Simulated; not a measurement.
# Honeycomb SnS monolayer in a perpendicular field

Aim: how the honeycomb SnS monolayer screens a field along its normal, and what the field does to its bands. A positive field points along +c.

Program: an electronic-structure code. Level of theory: plane-wave DFT, PBE-D3(BJ), built-in PAW (set soft_1); PAW set soft_1. Results are calculated unless marked as measured.

Most raw output is cut from this account.

**1. Starting point**

The cell holds 2 atoms: 1 S and 1 Sn. Its edges and angles: a = 3.750 Å, b = 3.750 Å, c = 33.960 Å, α = 90.0°, β = 90.0°, γ = 120.0°. Vacuum lies along c.

**2. Relaxation**

The starting cell is a guess, so the in-plane lattice and the atoms are relaxed first, with the slab cut off from its images along the normal.

The input, input.yaml:

```yaml
crystal:
  lattice:
    - [3.75, 0.0, 0.0]
    - [-1.875, 3.2475952642, 0.0]
    - [0.0, 0.0, 33.9600000013]
  atoms:
    - { symbol: S, position: [0.6666666667, 0.3333333333, 0.4785041225] }
    - { symbol: Sn, position: [0.3333333333, 0.6666666667, 0.5214958775] }
  periodic: [true, true, false]
kpoints:
  mp_grid: { grid: [12, 12, 1] }
hamiltonian:
  xc: pbe
  dispersion: d3bj
  pseudopotentials: { kind: paw, paw: { folder: soft_1 } }
scf:
  occupations: { method: fermi_dirac, width: 0.05 }
  convergence: { dr2_threshold: 1.0e-09 }
relax:
  f_tol: 0.004
  max_steps: 90
  cell: {}
output:
  write_potential: true
  write_density: true
  volumetric_format: npy
```

Command:

```sh
$ dft run input.yaml --threads 2 --pin off --max-ram 3072MiB --backend cpu --events-out ev --progress --plain --runs-dir out
```

The job ended after 42 s (2 threads of Arm Neoverse V1, shared host; peak memory 0.56 GiB).

The steps of the relaxation:

```csv
step,energy less that of the first step (eV),largest force component (eV/Å),volume (Å³)
1,0.0000,0.0170,413.58
2,-0.0009,0.0003,411.27
3,-0.0011,0.1032,404.26
4,-0.0013,0.0824,404.75
5,-0.0017,0.0015,406.04
6*,-0.0017,0.0014,406.04
```

Relaxation steps marked * repeat the geometry before them on a plane-wave basis chosen anew for their cell, so energy and pressure can jump there.

Forces are held to the 6 operations that the run works with; a distortion that breaks them can't arise in this run.

```csv
cell as run,before,after,change
a (Å),3.750,3.716,-0.9 %
b (Å),3.750,3.716,-0.9 %
```

Final coordinates:

```xyz
2
Lattice="3.7156 0.0000 0.0000 -1.8578 3.2178 0.0000 0.0000 0.0000 33.9600" Properties=species:S:1:pos:R:3
S     1.8578    1.0726   16.2441
Sn    0.0000    2.1452   17.7159
```

Numbers from this step:

```yaml
gap_on_the_k_mesh: 2.346 eV
```

The lattice constant a goes from 3.750 to 3.716 Å.

**3. Single point, field 0**

A sawtooth potential applies the field, turning back in the middle of the vacuum. With the dipole correction the typed value is the field outside the slab. The induced dipole is small, so the SCF threshold is tight.

The cell differs from the one that the last finished run ended in (c 33.960 → 19.472 Å).

The input, input.yaml:

```yaml
crystal:
  lattice:
    - [3.715639792, 0.0, 0.0]
    - [-1.857819896, 3.2178384512, 0.0]
    - [0.0, 0.0, 19.4718971583]
  atoms:
    - { symbol: S, position: [0.6666666667, 0.3333333333, 0.4622045775] }
    - { symbol: Sn, position: [0.3333333333, 0.6666666667, 0.5377954225] }
kpoints:
  mp_grid: { grid: [12, 12, 1] }
  band_path:
    path: [[0, 0, 0], [0.5, 0, 0], [0.33333333, 0.33333333, 0], [0, 0, 0]]
    npoints: 16
hamiltonian:
  xc: pbe
  dispersion: d3bj
  pseudopotentials: { kind: paw, paw: { folder: soft_1 } }
scf:
  occupations: { method: fermi_dirac, width: 0.02585 }
  convergence: { dr2_threshold: 1.0e-10 }
efield:
  axis: 3
  dipole_correction: true
  ramp_position: 0.97
  ramp_width: 0.06
  amplitude: 0
output:
  dos: { projected: true, e_range: [-6, 5] }
  write_potential: true
  write_density: true
  volumetric_format: npy
  elf: true
```

Run time: 8.7 s. Hardware: 2 threads; peak memory 0.41 GiB; 17 s of CPU time.

This step gave:

```yaml
dipole_along_the_normal: 0.07420 e·Å
gap_along_the_path: 2.346 eV
smallest_direct_gap_along_the_path: 2.640 eV
step_between_the_vacuum_levels: -1.123 eV
ionisation_energy_upper_face: 5.557 eV
electron_affinity_upper_face: 3.210 eV
ionisation_energy_lower_face: 6.680 eV
gap_the_smaller_of_path_and_mesh: 2.346 eV
```

Running mean over a fixed 2.7 Å (it still follows the layers) of the planar mean; the ramp of the sawtooth is left out. Electron's electrostatic potential energy less the Fermi level against z:

```csv
z (Å),electron's electrostatic potential energy less the Fermi level (eV)
3.0,5.50
3.5,5.50
4.0,5.50
4.5,5.50
5.0,5.50
5.5,5.49
6.0,5.47
6.5,5.36
7.0,4.85
7.5,3.30
8.0,1.21
8.5,-0.902
9.0,-3.02
9.5,-4.84
10.0,-5.52
10.5,-4.32
11.0,-2.56
11.5,-0.624
12.0,1.23
12.5,3.04
13.0,4.00
13.5,4.27
14.0,4.34
14.5,4.37
15.0,4.37
15.5,4.37
16.0,4.37
16.5,4.37
```

The density of states has structure finer than the step of the table below, so its rows give means over 0.25 eV, whole bins alone (the curve runs from -6 to 3.15 eV). Peaks (eV: height): -3.880: 8.49, -3.220: 5.66, -1.640: 3.42, -1.530: 5.83, -1.230: 10.3, 1.420: 4.44, 3.040: 3.25.

The density of states by energy, zero at the Fermi level of the run, which the smearing sets inside the gap; means over each step:

energy (eV), density of states (states/eV a cell) and a bar:
```
    -4.75        0.0 
    -4.50        0.1 #
    -4.25        0.6 #####
    -4.00        1.9 ##############
    -3.75        3.2 ########################
    -3.50        0.8 ######
    -3.25        2.6 ###################
    -3.00        1.4 ##########
    -2.75        1.8 #############
    -2.50        1.2 #########
    -2.25        0.9 #######
    -2.00        0.8 ######
    -1.75        1.3 ##########
    -1.50        3.3 ########################
    -1.25        4.0 ##############################
    -1.00        0.0 
    -0.75        0.0 
    -0.50        0.0 
    -0.25        0.0 
     0.00        0.0 
     0.25        0.0 
     0.50        0.0 
     0.75        0.0 
     1.00        0.0 
     1.25        1.5 ###########
     1.50        2.6 ###################
     1.75        1.4 ##########
     2.00        1.1 ########
     2.25        1.4 ##########
     2.50        0.1 #
     2.75        0.0 
     3.00        0.6 #####
```

Projected DOS per atom over height of the atomic layer and energy from the Fermi level. Layers: S Sn from below.

Ten even steps from '0' (0.00 states/eV) to '9' (1.73 states/eV), each cell a mean:
```
12
00
14
25
46
00
00
00
00
00
87
66
40
51
71
82
95
31
00
00
00
00
```
Columns: height of the atomic layer (Å) from 9 to 10.5; rows upwards: energy from the Fermi level (eV) from -5.96 to 3.13.

Electronic bands along the path, in eV, zero at the Fermi level of the run, which the smearing sets inside the gap:

```csv
point,band 7,band 8,band 9,band 10,band 11,band 12,band 13,band 14
Γ,-6.80,-1.59,-1.59,-1.49,1.71,4.09,4.43,4.43
halfway,-6.67,-3.58,-2.18,-1.22,1.87,3.49,4.57,5.02
M,-7.30,-3.79,-2.66,-1.75,1.16,3.10,4.33,5.68
halfway,-7.20,-3.99,-3.18,-1.61,1.45,3.39,3.87,6.19
K,-7.12,-4.50,-3.14,-1.53,1.28,3.03,4.56,7.33
halfway,-6.69,-3.61,-2.79,-1.18,2.17,3.65,3.84,5.33
Γ,-6.80,-1.59,-1.59,-1.49,1.71,4.09,4.43,4.43
```

Valence density in the ca plane at fractional y = 0.333, with atoms of S within 0.2 Å of it. It is the smooth field of the valence electrons, not physical close to the nuclei.

Ten steps, logarithmic in the rise over the least value, from '0' (0.0 e/Å³) to '9' (1.0 e/Å³), each cell a mean:
```
00000000000000013468887765432100000000000000
00000000000000024689999764332100000000000000
00000000000000124799899864321100000000000000
00000000000000124799899864321100000000000000
00000000000000024689999764322100000000000000
00000000000000013578988765432100000000000000
00000000000000002356676666543210000000000000
00000000000000001234556777653210000000000000
00000000000000001234456777653210000000000000
00000000000000001345666666543210000000000000
```
Columns run along c (16.0 Å, from fractional 0.09 to 0.91 of the cell), rows up along a (3.7 Å). Atoms in or near the plane, at fractional coordinates: S at (0.46, 0.67).

ELF in the ca plane at fractional y = 0.333, with atoms of S within 0.2 Å of it. It is the smooth field of the valence electrons, not physical close to the nuclei.

Ten even steps from '0' (0.00) to '9' (0.91), each cell a mean:
```
00000000000000024789987433332100000000000000
00000000000000247998788631110000000000000000
00000000000001258995137731000000000000000000
00000000000001258995037731000000000000000000
00000000000000247998678631110000000000000000
00000000000000125789987432332100000000000000
00000000000000001356654333565420000000000000
00000000000000000001222234577631000000000000
00000000000000000001112234677631000000000000
00000000000000001245553234566420000000000000
```
Columns run along c (16.0 Å, from fractional 0.09 to 0.91 of the cell), rows up along a (3.7 Å). Atoms in or near the plane, at fractional coordinates: S at (0.46, 0.67).

Electrostatic potential energy in the ca plane at fractional y = 0.333, with atoms of S within 0.2 Å of it. With pseudopotentials it is smooth inside the atoms' cores, unlike the true potential.

Values in eV, 6 rows by 16 columns, each cell a mean:
```
  3   3   3   3   3   3  -1 -15  -4  -1   2   2   2   3   3   3
  3   3   3   3   3   3 -10 -26  -9   1   2   2   2   3   3   3
  3   3   3   3   3   3  -8 -26  -8   0   2   2   2   3   3   3
  3   3   3   3   3   3   0  -8  -4  -2   1   2   2   3   3   3
  3   3   3   3   3   3   2   0  -8  -6   1   2   2   3   3   3
  3   3   3   3   3   3   2   0  -7  -5   1   2   2   3   3   3
```
Columns run along c (16.0 Å, from fractional 0.09 to 0.91 of the cell; values clipped at the 3rd and 97th percentile), rows up along a (3.7 Å). Atoms in or near the plane, at fractional coordinates: S at (0.46, 0.67).

The gap is 2.35 eV, with the valence edge 5.56 eV and the conduction edge 3.21 eV under the upper vacuum level.

**4. Atoms held, field 0.1 V/Å**

Changes to input.yaml since step 3:

```diff
@@ -23,7 +23,6 @@
   dipole_correction: true
-  ramp_position: 0.97
-  ramp_width: 0.06
-  amplitude: 0
+  ramp_position: 0.9533
+  ramp_width: 0.1109
+  amplitude: 0.1
 output:
-  dos: { projected: true, e_range: [-6, 5] }
   write_potential: true
@@ -31,2 +30 @@
   volumetric_format: npy
-  elf: true
```

Elapsed: 8.1 s, on 2 threads; peak memory 0.37 GiB; 16 s of CPU time.

The dipole is 0.100 e·Å, 0.0263 e·Å from its value without field, and the gap 2.346 eV.

**5. Atoms held, field -0.1 V/Å**

Changes to input.yaml since step 4:

```diff
@@ -25,3 +25,3 @@
   ramp_width: 0.1109
-  amplitude: 0.1
+  amplitude: -0.1
 output:
```

Run time: 8.6 s. Hardware: 2 threads; peak memory 0.37 GiB.

The dipole is 0.0478 e·Å, -0.0264 e·Å from its value without field, and the gap 2.347 eV.

**6. Response, atoms held**

This step: plane-wave DFT, PBE-D3(BJ), built-in PAW (set soft_1); response to a field along the normal, atoms held; PAW set soft_1.

The dipoles give the slope, and the difference of two potentials shows where the field is screened.

Numbers from this step:

| Quantity | Value |
| --- | --- |
| equivalent conductor thickness p/(ε₀AE) | 3.987 Å |
| distance between the outer atoms | 1.472 Å |

The dipole of the cell by applied field:

```csv
applied field (V/Å),dipole of the cell (e·Å)
-0.1000,0.0478
0.0000,0.0742
0.1000,0.100
```

Local field over the applied field, running mean. From the potentials at -0.1 and 0.1 V/Å; running mean over 2.5 Å. Local field over applied field against z:

```csv
z (Å),local field over applied field
4.5,0.999
5.0,0.997
5.5,0.991
6.0,0.975
6.5,0.931
7.0,0.837
7.5,0.687
8.0,0.509
8.5,0.328
9.0,0.175
9.5,0.0820
10.0,0.0546
10.5,0.0867
11.0,0.188
11.5,0.335
12.0,0.501
12.5,0.672
13.0,0.820
13.5,0.915
14.0,0.964
14.5,0.986
15.0,0.995
```

Electrons, planar mean, per unit field. Table of induced electron density by z:

```csv
z (Å),induced electron density (e/Å³ per V/Å)
4.04,1.1e-6
4.47,3.2e-6
4.76,6.5e-6
5.19,1.8e-5
5.63,4.9e-5
6.06,1.3e-4
6.35,2.4e-4
6.78,5.8e-4
7.21,0.00131
7.64,0.00259
7.93,0.00342
8.37,0.00311
8.80,0.00145
9.09,0.00104
9.52,3.0e-4
9.95,-3.9e-4
10.38,-5.2e-4
10.67,-3.8e-4
11.11,-8.0e-4
11.54,-0.00285
11.83,-0.00332
12.26,-0.00266
12.69,-0.00159
13.13,-8.2e-4
13.41,-5.1e-4
13.85,-2.4e-4
14.28,-1.0e-4
14.71,-4.4e-5
15.00,-2.5e-5
15.43,-9.9e-6
```

The smaller of the gaps on the path and on the k-mesh, counted as 0 under 0.03 eV. The gap stays at 2.35 eV for applied field from -0.1 to 0.1 V/Å.

By hand: between -0.1 and 0.1 V/Å the dipole changes by 0.05269 e·Å, a slope of 0.2634 e·Å²/V. A perfect conductor of thickness t has p = ε₀AEt, so t = 180.95 × 0.2634 / 11.956 = 3.99 Å (e/ε₀ = 180.95 V·Å, A in Å²).

The induced dipole is that of a conductor 3.99 Å thick.

**7. Outcome**

```
gap without field                          : 2.35 eV
ionisation energy, upper face              : 5.56 eV
electron affinity, upper face              : 3.21 eV
step between the vacuum levels             : -1.12 eV
equivalent conductor thickness, atoms held : 3.99 Å
```

In words: The induced dipole equals that of a perfect conductor 3.99 Å thick, while the outer atoms lie 1.47 Å apart; an out-of-plane ε follows only once a thickness t is chosen, by 1 − 1/ε = 3.99 Å / t. The two faces differ: the vacuum level above lies 1.12 eV lower than the one below. The gap stays within 0.01 eV of 2.35 eV over the fields run, up to 0.1 V/Å in size. Semilocal functionals give gaps that are too small, and excitons are not included. Spin-orbit coupling is left out, which matters for the bands of elements this heavy.

[Logs are printed without paths, hosts, clocks, repeated set-up lines and the standing remarks that a program may print on its own settings, such as how far it seeks lower states.]

[Hosts, paths, dates, database ids (printed as entryN), source tags and the programs' standing remarks are cut or masked in the printed files.]

[Maps of the electrostatic potential energy from the program leave out the sawtooth potential of an applied field or a dipole correction, so their vacuum need not be flat; planar profiles and work functions include it.]

[The density of states shown here was stored with 400 of the rows of the run's finer table, so its peaks can read low, often by over a quarter, or be missed, and its means over a window can be off by a tenth or more.]
